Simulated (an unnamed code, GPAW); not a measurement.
# Geometry or basis: what sets the conductance of pentane-1,5-dithiol between two Al chains

Aim: the conductance of pentane-1,5-dithiol between two Al chains after relaxation, and whether geometry, basis or functional moves it most.

Calculated with GPAW 26.7.0 and the unnamed code; unnamed-code plane waves; relaxation of the junction with the lead ends held; PAW set soft_1, in the first sound run; inputs show where later runs differ.

## (1) Set-up

The cell holds 31 atoms: 14 Al, 2 S, 10 H and 5 C. Cell: a = 11.842 Å, b = 12.165 Å, c = 39.615 Å, α = 90.0°, β = 90.0°, γ = 90.0°. Regions: left lead, 7 atoms (7 Al); channel, 17 atoms (2 S, 10 H and 5 C); right lead, 7 atoms (7 Al). Vacuum lies along a and b. The structure is stacked along c, and the current runs across the ab planes.

## (2) Relaxation

Transmission follows bond lengths closely, so the atoms between the held lead ends are relaxed first, from a slightly shaken start that lets symmetry break.

File input.yaml:

```yaml
crystal:
  lattice:
    - [11.8419001527, 0.0, 0.0]
    - [0.0, 12.1652905328, 0.0]
    - [0.0, 0.0, 39.6146398081]
  atoms:
    - { symbol: Al, position: [0.5, 0.5, 0.0302918317] }
    - { symbol: Al, position: [0.5, 0.5, 0.090875495] }
    - { symbol: Al, position: [0.5, 0.5, 0.1514591583] }
    - { symbol: Al, position: [0.5, 0.5, 0.2120428216] }
    - { symbol: Al, position: [0.5, 0.5, 0.2726264849] }
    - { symbol: Al, position: [0.4989985527, 0.5006508226, 0.3336699238] }
    - { symbol: Al, position: [0.4975371525, 0.5018930849, 0.3939869659] }
    - { symbol: S, position: [0.5859277654, 0.3401294972, 0.3995600264] }
    - { symbol: H, position: [0.7228869164, 0.4171741404, 0.4366578752] }
    - { symbol: H, position: [0.7237235895, 0.2687823745, 0.4362067109] }
    - { symbol: C, position: [0.6665644184, 0.3414528605, 0.4359592993] }
    - { symbol: C, position: [0.5969493284, 0.3386692596, 0.4677494848] }
    - { symbol: H, position: [0.5430090711, 0.4131612965, 0.4670933362] }
    - { symbol: H, position: [0.5419123423, 0.2642361032, 0.4673190446] }
    - { symbol: H, position: [0.7246718377, 0.4146904671, 0.5004777697] }
    - { symbol: C, position: [0.6689513981, 0.3383283533, 0.4993734735] }
    - { symbol: H, position: [0.7257457778, 0.2697692453, 0.5000137691] }
    - { symbol: H, position: [0.5443474863, 0.2683313219, 0.5328578154] }
    - { symbol: H, position: [0.5377446194, 0.40766868, 0.5315758767] }
    - { symbol: C, position: [0.5991954447, 0.3391428342, 0.5322489281] }
    - { symbol: C, position: [0.6680142604, 0.3368789462, 0.5630548599] }
    - { symbol: H, position: [0.7273743898, 0.2688707473, 0.5635900192] }
    - { symbol: H, position: [0.7257223387, 0.4111963624, 0.5642680882] }
    - { symbol: S, position: [0.5811215319, 0.3393429865, 0.6007629426] }
    - { symbol: Al, position: [0.4998876206, 0.4983920418, 0.6055838872] }
    - { symbol: Al, position: [0.5002873642, 0.4991669857, 0.6668062633] }
    - { symbol: Al, position: [0.5, 0.5, 0.7273735151] }
    - { symbol: Al, position: [0.5, 0.5, 0.7879571784] }
    - { symbol: Al, position: [0.5, 0.5, 0.8485408417] }
    - { symbol: Al, position: [0.5, 0.5, 0.909124505] }
    - { symbol: Al, position: [0.5, 0.5, 0.9697081683] }
kpoints:
  mp_grid: { grid: [1, 1, 2] }
hamiltonian:
  xc: pbe
  pseudopotentials: { kind: paw, paw: { folder: soft_1 } }
scf:
  occupations: { method: fermi_dirac, width: 0.1 }
relax:
  f_tol: 0.03
  max_steps: 80
  constraints: [{ sites: [0, 1, 2, 3, 4, 26, 27, 28, 29, 30] }]
```

Command:

```
$ dft run input.yaml --threads 4 --pin off --max-ram 8192MiB --backend cpu --events-out ev --progress --plain --runs-dir out
```

Numbers of over 12 decimals in the logs are rounded to 6 here.

Log:

```text
Engine: dft, aarch64-unknown-linux-gnu
Pseudopotentials: kind: paw
Pseudopotential: Al, paw, valence charge 3, recommended cutoff 420 eV (normal), soft_1/Al.paw
Pseudopotential: S, paw, valence charge 6, recommended cutoff 420 eV (normal), soft_1/S.paw
Pseudopotential: H, paw, valence charge 1, recommended cutoff 420 eV (normal), soft_1/H.paw
Pseudopotential: C, paw, valence charge 4, recommended cutoff 420 eV (normal), soft_1/C.paw
Functional definition: PBE
  parameter kappa = 0.804
  parameter beta = 0.066725
  exchange = pbe_x(kappa = kappa, mu = beta*pi^2/3)
  correlation = pbe_c(beta = beta)
Crystal: 31 atoms, lattice volume = 5706.891 Å³
Basis set: ecut = 420 eV, 111567 PW (Γ), exchange–correlation on 160×180×540 points (8 copies of the dense FFT grid, shifted against one another)
Bands: 73, of which v1, the nominal top of the filled ones, is band 42 counted from 1 (41 counted from 0)
Symmetry: 1 space group operations
Space group: P1 (ITA 1), of the structure as read, at distance tolerance 1.8e-4 Å
k-points: 2
Non-local potential: Al, projectors of the file, l = 0: 2, l = 1: 2, l = 2: 1
Non-local potential: S, projectors of the file, l = 0: 2, l = 1: 2, l = 2: 1
Non-local potential: H, projectors of the file, l = 0: 2, l = 1: 1
Non-local potential: C, projectors of the file, l = 0: 2, l = 1: 2, l = 2: 1
PAW form: soft (Blöchl's): semilocal exchange-correlation on the pseudo side does not see the compensation charge
PAW one-centre angular grid: Al, 110 points (default); XC on 64 Gauss nodes
PAW one-centre angular grid: S, 110 points (default); XC on 64 Gauss nodes
PAW one-centre angular grid: H, 110 points (default); XC on 64 Gauss nodes
PAW one-centre angular grid: C, 110 points (default); XC on 64 Gauss nodes
Initial density: superposition of atomic densities (neutral atoms: chi_scale 0, normalization atom)
Initial wavefunctions: pseudopotential atomic-orbital guess
Functional: x = pbe(κ = 0.804, μ = 0.219515), c = pbe(β = 0.066725)
SCF iter   1: F=—  HF=-10730.374166 eV  |F-HF|=—  |Δ(HF+E_count)|=         —  Δρ=2.09e-2  dr2=3.66e1  ethr=3.10e-3  ⟨swp⟩=9.0  Hψ=844  notcnv=0  defer=2
preconditioner: auto → LDOS  [metal: Δε(μ)=0.087 eV  Ē_g=4.880 eV  σ=0.100 eV  W_gap=0.21  n_scr=252 (ndim 8)  ℏωp=3.1 eV  f_vac=0.720  D(μ)=21.49/eV (n_scr^D=62)  β→1.0]
SCF iter   2: F=—  HF=-10727.346149 eV  |F-HF|=—  |Δ(HF+E_count)|=    3.03e0  Δρ=1.93e-2  dr2=4.66e1  ethr=3.10e-3  ⟨swp⟩=8.0  Hψ=561  notcnv=0  defer=15
SCF iter   3: F=—  HF=-10719.015578 eV  |F-HF|=—  |Δ(HF+E_count)|=    8.33e0  Δρ=2.68e-3  dr2=1.09e0  ethr=3.10e-3  ⟨swp⟩=4.5  Hψ=489  notcnv=0  defer=12
SCF iter   4: F=—  HF=-10718.873747 eV  |F-HF|=—  |Δ(HF+E_count)|=   1.42e-1  Δρ=9.53e-4  dr2=1.45e-1  ethr=1.30e-3  ⟨swp⟩=5.5  Hψ=263  notcnv=0  defer=13
SCF iter   5: F=—  HF=-10718.865013 eV  |F-HF|=—  |Δ(HF+E_count)|=   8.73e-3  Δρ=5.11e-4  dr2=7.26e-2  ethr=1.72e-4  ⟨swp⟩=3.5  Hψ=291  notcnv=0  defer=14
SCF iter   6: F=—  HF=-10718.861594 eV  |F-HF|=—  |Δ(HF+E_count)|=   3.42e-3  Δρ=3.23e-4  dr2=2.07e-2  ethr=8.64e-5  ⟨swp⟩=3.5  Hψ=256  notcnv=0  defer=13
SCF iter   7: F=—  HF=-10718.858903 eV  |F-HF|=—  |Δ(HF+E_count)|=   2.69e-3  Δρ=1.59e-4  dr2=5.42e-3  ethr=2.47e-5  ⟨swp⟩=3.5  Hψ=250  notcnv=0  defer=13
SCF iter   8: F=—  HF=-10718.858690 eV  |F-HF|=—  |Δ(HF+E_count)|=   2.13e-4  Δρ=7.01e-5  dr2=1.03e-3  ethr=6.45e-6  ⟨swp⟩=2.5  Hψ=232  notcnv=0  defer=12
SCF iter   9: F=—  HF=-10718.858631 eV  |F-HF|=—  |Δ(HF+E_count)|=   5.86e-5  Δρ=2.32e-5  dr2=9.87e-5  ethr=1.22e-6  ⟨swp⟩=2.0  Hψ=201  notcnv=0  defer=12
SCF iter  10: F=-10718.858650 eV  HF=-10718.858659 eV  |F-HF|=9.10e-6  |Δ(HF+E_count)|=   2.81e-5  Δρ=1.04e-5  dr2=2.09e-5  ethr=2.68e-8  ⟨swp⟩=5.0  Hψ=496  notcnv=0
SCF 1 converged in 10 iterations: F = -10718.858650 eV  dr2 = 2.09e-5
  greatest PAW one-centre occupation: 0.857 electrons in one spin orbital (limit 2), on the S atom at site 23 (counted from 0), in its partial waves of l = 0
relax step   1: F+E_penalty+E_count = -10718.85864999 eV  Δ(F+E_penalty+E_count) = +0.000e0 eV  max|allowed force component| = 2.203e0 eV/Å  Δτ_max = 0.0000 Å  (10 SCF iters, dr2 threshold 2.25e-5 eV, accepted)
Initial density: handed on by an earlier stage of this run
Initial wavefunctions: those handed on with the density
iter 1 solved again at ethr=9.44e-4 eV; its pass at ethr=3.10e-3 eV (dr2=7.93e-1 eV) is discarded
SCF iter   1: F=—  HF=-10719.668123 eV  |F-HF|=—  |Δ(HF+E_count)|=         —  Δρ=2.14e-3  dr2=7.88e-1  ethr=9.44e-4  ⟨swp⟩=2.5  Hψ=689  notcnv=0  defer=12
preconditioner: auto → LDOS  [metal: Δε(μ)=0.181 eV  Ē_g=6.026 eV  σ=0.100 eV  W_gap=0.37  n_scr=252 (ndim 8)  ℏωp=4.1 eV  f_vac=0.750  D(μ)=20.82/eV (n_scr^D=58)  β→1.0]
SCF iter   2: F=—  HF=-10719.589884 eV  |F-HF|=—  |Δ(HF+E_count)|=   7.82e-2  Δρ=8.55e-4  dr2=6.88e-2  ethr=9.38e-4  ⟨swp⟩=2.5  Hψ=255  notcnv=0  defer=12
SCF iter   3: F=—  HF=-10719.585447 eV  |F-HF|=—  |Δ(HF+E_count)|=   4.44e-3  Δρ=5.40e-4  dr2=3.32e-2  ethr=8.20e-5  ⟨swp⟩=2.0  Hψ=280  notcnv=0  defer=12
SCF iter   4: F=—  HF=-10719.579976 eV  |F-HF|=—  |Δ(HF+E_count)|=   5.47e-3  Δρ=1.78e-4  dr2=6.55e-3  ethr=3.95e-5  ⟨swp⟩=2.0  Hψ=190  notcnv=0  defer=12
SCF iter   5: F=—  HF=-10719.579503 eV  |F-HF|=—  |Δ(HF+E_count)|=   4.73e-4  Δρ=7.28e-5  dr2=7.49e-4  ethr=7.80e-6  ⟨swp⟩=2.0  Hψ=180  notcnv=0  defer=12
SCF iter   6: F=—  HF=-10719.579536 eV  |F-HF|=—  |Δ(HF+E_count)|=   3.23e-5  Δρ=2.91e-5  dr2=1.38e-4  ethr=8.91e-7  ⟨swp⟩=2.0  Hψ=207  notcnv=0  defer=12
SCF iter   7: F=-10719.579549 eV  HF=-10719.579558 eV  |F-HF|=8.61e-6  |Δ(HF+E_count)|=   2.25e-5  Δρ=1.21e-5  dr2=2.02e-5  ethr=1.19e-7  ⟨swp⟩=3.5  Hψ=551  notcnv=0
SCF 2 converged in 7 iterations: F = -10719.579549 eV  dr2 = 2.02e-5
  greatest PAW one-centre occupation: 0.858 electrons in one spin orbital (limit 2), on the S atom at site 23 (counted from 0), in its partial waves of l = 0
relax step   2: F+E_penalty+E_count = -10719.57954940 eV  Δ(F+E_penalty+E_count) = -7.209e-1 eV  max|allowed force component| = 1.278e0 eV/Å  Δτ_max = 0.1933 Å  (7 SCF iters, dr2 threshold 1.00e-4 eV, accepted)
iter 1 solved again at ethr=6.04e-4 eV; its pass at ethr=3.10e-3 eV (dr2=5.07e-1 eV) is discarded
SCF iter   1: F=—  HF=-10719.943531 eV  |F-HF|=—  |Δ(HF+E_count)|=         —  Δρ=1.33e-3  dr2=4.09e-1  ethr=6.04e-4  ⟨swp⟩=3.5  Hψ=561  notcnv=0  defer=12
preconditioner: auto → LDOS  [metal: Δε(μ)=0.212 eV  Ē_g=5.956 eV  σ=0.100 eV  W_gap=0.41  n_scr=252 (ndim 8)  ℏωp=4.1 eV  f_vac=0.750  D(μ)=19.37/eV (n_scr^D=48)  β→1.0]
[...]
relax step  42: F+E_penalty+E_count = -10721.35188286 eV  Δ(F+E_penalty+E_count) = -2.124e-3 eV  max|allowed force component| = 3.598e-2 eV/Å  Δτ_max = 0.0845 Å  (9 SCF iters, accepted)
relax step  43: F+E_penalty+E_count = -10721.35283160 eV  Δ(F+E_penalty+E_count) = -9.487e-4 eV  max|allowed force component| = 4.902e-2 eV/Å  Δτ_max = 0.0973 Å  (8 SCF iters, accepted)
relax step  44: F+E_penalty+E_count = -10721.35335232 eV  Δ(F+E_penalty+E_count) = -5.207e-4 eV  max|allowed force component| = 6.282e-2 eV/Å  Δτ_max = 0.1136 Å  (9 SCF iters, accepted)
relax step  45: F+E_penalty+E_count = -10721.35421111 eV  Δ(F+E_penalty+E_count) = -8.588e-4 eV  max|allowed force component| = 3.715e-2 eV/Å  Δτ_max = 0.0328 Å  (5 SCF iters, dr2 threshold 3.95e-6 eV, accepted)
relax step  46: F+E_penalty+E_count = -10721.35489134 eV  Δ(F+E_penalty+E_count) = -6.802e-4 eV  max|allowed force component| = 7.445e-3 eV/Å  Δτ_max = 0.0368 Å  (8 SCF iters, accepted)
relax step  47: F+E_penalty+E_count = -10721.35558749 eV  Δ(F+E_penalty+E_count) = -6.961e-4 eV  max|allowed force component| = 1.021e-2 eV/Å  Δτ_max = 0.0878 Å  (9 SCF iters, accepted)
relax step  48: F+E_penalty+E_count = -10721.35426757 eV  Δ(F+E_penalty+E_count) = +1.320e-3 eV  max|allowed force component| = 9.908e-2 eV/Å  Δτ_max = 0.1952 Å  (10 SCF iters, rejected (line search))
relax step  49: F+E_penalty+E_count = -10721.35610115 eV  Δ(F+E_penalty+E_count) = -5.137e-4 eV  max|allowed force component| = 1.535e-2 eV/Å  Δτ_max = 0.0710 Å  (9 SCF iters, accepted)
relax step  50: F+E_penalty+E_count = -10721.35615307 eV  Δ(F+E_penalty+E_count) = -5.191e-5 eV  max|allowed force component| = 4.172e-2 eV/Å  Δτ_max = 0.0999 Å  (9 SCF iters, accepted)
relax step  51: F+E_penalty+E_count = -10721.35638242 eV  Δ(F+E_penalty+E_count) = -2.294e-4 eV  max|allowed force component| = 1.037e-2 eV/Å  Δτ_max = 0.0281 Å  (5 SCF iters, dr2 threshold 1.74e-6 eV, accepted)
iter 1 solved again at ethr=2.03e-9 eV; its pass at ethr=3.10e-3 eV (dr2=1.70e-6 eV) is discarded
SCF iter   1: F=—  HF=-10721.356473 eV  |F-HF|=—  |Δ(HF+E_count)|=         —  Δρ=5.15e-6  dr2=1.71e-6  ethr=2.03e-9  ⟨swp⟩=1.0  Hψ=352  notcnv=0  defer=12
preconditioner: auto → LDOS  [metal: Δε(μ)=0.222 eV  Ē_g=6.090 eV  σ=0.100 eV  W_gap=0.50  n_scr=252 (ndim 8)  ℏωp=4.1 eV  f_vac=0.752  D(μ)=16.71/eV (n_scr^D=36)  β→1.0]
SCF iter   2: F=—  HF=-10721.356384 eV  |F-HF|=—  |Δ(HF+E_count)|=   8.93e-5  Δρ=5.11e-6  dr2=2.02e-6  ethr=2.03e-9  ⟨swp⟩=3.5  Hψ=263  notcnv=0  defer=12
SCF iter   3: F=—  HF=-10721.356383 eV  |F-HF|=—  |Δ(HF+E_count)|=   3.95e-7  Δρ=2.02e-6  dr2=3.84e-7  ethr=2.03e-9  ⟨swp⟩=2.0  Hψ=198  notcnv=0  defer=12
SCF iter   4: F=-10721.356383 eV  HF=-10721.356383 eV  |F-HF|=4.37e-8  |Δ(HF+E_count)|=   2.45e-8  Δρ=7.65e-7  dr2=8.27e-8  ethr=1.19e-10  ⟨swp⟩=4.0  Hψ=578  notcnv=0
SCF 52 converged in 4 iterations: F = -10721.356383 eV  dr2 = 8.27e-8
relax step  52: F+E_penalty+E_count = -10721.35638306 eV  Δ(F+E_penalty+E_count) = -6.332e-7 eV  max|allowed force component| = 1.019e-2 eV/Å  Δτ_max = 0.0000 Å  (4 SCF iters, accepted)
SCF converged after 4 iterations
Free energy (F): -10721.356383 eV
Harris-Foulkes:  -10721.356383 eV  (|F-HF|=4.37e-8)
Internal energy: -10720.802147 eV  (E = F + TS)
E sigma→0 (E₀):  -10721.079265 eV
Entropy (-TS):   -0.554236 eV (-17.879 meV/atom)
Fermi energy:    -3.416227 eV
--- Per-component energies (eV) ---
  E_band       = -736.806071
  E_kinetic    = 1052.477488
  E_local      = -10214.816854  (includes V_loc(G=0)·N_el)
  E_nonlocal   = 343.064387
  E_hartree    = 4560.711487
  E_xc         = -989.146359
  E_vxc        = -922.177276  (∫ρ·V_xc dr)
  E_paw        = -8296.482968  (= ΣΔE_a)
  E_vpaw       = -116.760519  (= ΣTr[D̂ρ^β])
  E_aug_tail   = -0.010782  (compensation charges beyond the density's cutoff)
  E_ewald      = 2823.401454
  E_smearing   = -0.554236  (= −TS)
  E_closure    = -0.000000  (closes the sum)
  Σ components = -10721.356383   (vs F -10721.356383, Δ=0.00e0)
--- Forces (eV/Å), atoms counted from 1 ---
  atom   1  Al    -0.00223896    -0.02605737    -0.00331075
  atom   2  Al     0.00504148     0.06246860    -0.01448119
  atom   3  Al    -0.00140698    -0.02997895    -0.18569036
  atom   4  Al    -0.01641958    -0.17041057    -0.38017514
  atom   5  Al     0.01525907     0.16393507     1.20799516
  atom   6  Al     0.00019004    -0.00449016     0.00060330
  atom   7  Al     0.00061977     0.00675310     0.00309289
  atom   8  S     -0.00148247    -0.00268654     0.00167232
  atom   9  H      0.00461631    -0.00501457    -0.00039395
  atom  10  H     -0.00875460    -0.00431358     0.00040078
  atom  11  C      0.00283393     0.00442769     0.00110746
  atom  12  C     -0.00144377    -0.00098045    -0.00269410
  atom  13  H      0.00856906     0.00487054    -0.00007462
  atom  14  H     -0.00398240     0.00571805    -0.00004534
  atom  15  H      0.00511462    -0.00582494     0.00000895
  atom  16  C      0.00194927     0.00305617    -0.00014529
  atom  17  H     -0.01019496    -0.00554643    -0.00000109
  atom  18  H     -0.00340224     0.00509495     0.00007811
  atom  19  H      0.00800112     0.00476057     0.00015058
  atom  20  C     -0.00139863     0.00076018     0.00237203
  atom  21  C      0.00277473     0.00586182    -0.00782964
  atom  22  H     -0.00979662    -0.00488423    -0.00099642
  atom  23  H      0.00584232    -0.00656677    -0.00017211
  atom  24  S     -0.00085464     0.00268627     0.00333029
  atom  25  Al    -0.00046487    -0.00346390     0.00214659
  atom  26  Al     0.00083911     0.00028219     0.00021947
  atom  27  Al     0.01418149     0.16237798    -1.21009106
  atom  28  Al    -0.01573125    -0.16861815     0.38036984
  atom  29  Al    -0.00126665    -0.03044955     0.18502483
  atom  30  Al     0.00477772     0.06228700     0.01430733
  atom  31  Al    -0.00206357    -0.02572960     0.00322766
  max |Σ_I F_I| component: 3.24e-4 eV/Å
--- Relaxed structure (52 steps of the walk, 50 accepted, 0 SCFs on fresh bases) ---
  F+E_penalty+E_count = -10721.35638306 eV   max|allowed force component| = 1.019e-2 eV/Å
  atoms:
    - { symbol: Al, position: [0.5, 0.5, 0.0302918317] }
    - { symbol: Al, position: [0.5, 0.5, 0.090875495] }
    - { symbol: Al, position: [0.5, 0.5, 0.1514591583] }
    - { symbol: Al, position: [0.5, 0.5, 0.212043] }
    - { symbol: Al, position: [0.5, 0.5, 0.272626] }
    - { symbol: Al, position: [0.514205, 0.650031, 0.316285] }
    - { symbol: Al, position: [0.499052, 0.479622, 0.352602] }
    - { symbol: S, position: [0.488071, 0.366122, 0.397150] }
    - { symbol: H, position: [0.435590, 0.519306, 0.434094] }
    - { symbol: H, position: [0.584057, 0.496044, 0.434507] }
    - { symbol: C, position: [0.501196, 0.455684, 0.435235] }
    - { symbol: C, position: [0.488865, 0.386686, 0.467488] }
    - { symbol: H, position: [0.406208, 0.345213, 0.467235] }
    - { symbol: H, position: [0.553032, 0.321167, 0.467374] }
    - { symbol: H, position: [0.436238, 0.521114, 0.500004] }
    - { symbol: C, position: [0.500547, 0.455534, 0.499999] }
    - { symbol: H, position: [0.583193, 0.497363, 0.499996] }
    - { symbol: H, position: [0.553089, 0.321166, 0.532613] }
    - { symbol: H, position: [0.406262, 0.345167, 0.532762] }
    - { symbol: C, position: [0.488904, 0.386665, 0.532507] }
    - { symbol: C, position: [0.501238, 0.455639, 0.564767] }
    - { symbol: H, position: [0.584083, 0.496041, 0.565485] }
    - { symbol: H, position: [0.435603, 0.519238, 0.565916] }
    - { symbol: S, position: [0.488226, 0.366039, 0.602836] }
    - { symbol: Al, position: [0.498937, 0.479918, 0.647301] }
    - { symbol: Al, position: [0.513463, 0.650121, 0.683724] }
    - { symbol: Al, position: [0.5, 0.5, 0.727374] }
    - { symbol: Al, position: [0.5, 0.5, 0.787957] }
    - { symbol: Al, position: [0.5, 0.5, 0.8485408417] }
    - { symbol: Al, position: [0.5, 0.5, 0.909124505] }
    - { symbol: Al, position: [0.5, 0.5, 0.9697081683] }
```

It took 12 min on 4 threads of Arm Neoverse V2, shared host; peak memory 5.5 GiB.

Relaxation path (22 of 52):

```tsv
step	energy less that of the first step (eV)	largest force component (eV/Å)
1	0.0000	2.2033
3	-1.0500	0.4649
6	-1.2742	0.0733
8	-1.3561	0.1224
11	-1.5139	0.2240
13	-1.6466	0.1453
16	-1.8292	0.0761
18	-1.9015	0.1114
20	-1.9790	0.0944
23	-2.0970	0.0739
25	-2.1753	0.0580
28	-2.2822	0.0834
30	-2.3472	0.1717
33	-2.4170	0.2727
35	-2.4508	0.2714
37	-2.4741	0.1801
40	-2.4911	0.1133
42	-2.4932	0.0360
45	-2.4956	0.0371
47	-2.4969	0.0102
50	-2.4975	0.0417
52	-2.4977	0.0102
```

Relaxation steps 41, 48 were tried and not accepted.

The atoms that moved most (Å):

```tsv
atom	dx	dy	dz	length
H23	-3.436	1.314	0.065	3.679
H15	-3.416	1.295	-0.019	3.653
H9	-3.402	1.242	-0.102	3.623
H22	-1.697	2.764	0.075	3.244
H17	-1.688	2.769	-0.001	3.243
H10	-1.654	2.765	-0.067	3.222
C16	-1.994	1.426	0.025	2.452
C21	-1.975	1.445	0.068	2.448
```

This step gave:

```yaml
free_energy: -10721.3564 eV
smearing_term_ts: 0.5542 eV
symmetry_operations: 1
```

The relaxation lowered the energy of the cell by 2.50 eV.

(Part 1 of 4 ends here.)

[Logs are printed without paths, hosts, clocks, repeated set-up lines and the standing remarks that a program may print on its own settings, such as how far it seeks lower states.]

[Hosts, paths, dates, database ids (printed as entryN), source tags and the programs' standing remarks are cut or masked in the printed files.]
